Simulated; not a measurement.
Rows from a G0W0 calculation on ZrSeS (1T monolayer (Janus)) (G0W0 on PBE, plane waves, PAW; PAW set soft_1; 6×6×1 mesh, 320 empty bands, screening to 54 eV, PAW set soft_1 files), in eV. Spin-orbit coupling is left out.

```
row                       k  band   start       Σx  Σc at the solution      Vxc
  A  (0.000, -0.500, 0.000)    c1  -5.128  -10.064              -3.983  -14.702
  B  (0.000, -0.500, 0.000)    v1  -6.889  -17.544               2.145  -15.068
  C                       Γ    v1  -5.878  -17.568               1.646  -15.698
  D                       Γ    c1  -4.622  -10.434              -4.680  -15.889
  E  (0.000, -0.500, 0.000)    c2  -3.074  -10.997              -5.872  -17.731
  F  (0.000, -0.500, 0.000)    v2  -7.295  -17.198               2.434  -14.382
```

Question: Work out each quasiparticle level and how far it moved.

The quasiparticle equation reads E = start + Σx + Σc(E) − Vxc.

```
row  E (eV)  shift (eV)
  A  -4.472      +0.655
  B  -7.220      −0.331
  C  -6.103      −0.224
  D  -3.848      +0.775
  E  -2.211      +0.863
  F  -7.676      −0.381
```

Limits: not at the basis limit; coarse mesh for a sheet; no spin-orbit coupling.

Cost of the run (G0W0, PBE, ZrSeS, 3 atoms, k-mesh 6×6×1, cutoff 420 eV, 320 empty bands, screening cutoff 54 eV, contour deformation): 2.3 min of wall time on 4 threads of Arm Neoverse V1, shared host.

[Paths, hosts, dates, memory and timing lines, banners, echoed tables and standing remarks are left out of the program output.]

[Logs are printed without paths, hosts, clocks, repeated set-up lines and the standing remarks that a program may print on its own settings, such as how far it seeks lower states.]

[Runs of the session that timed out or met a known fault of the program may be left out.]

[Cells called generated may have been cut or substituted from an entry of the Crystallography Open Database or the Materials Project.]

[Hosts, paths, dates, database ids (printed as entryN), source tags and the programs' standing remarks are cut or masked in the printed files.]
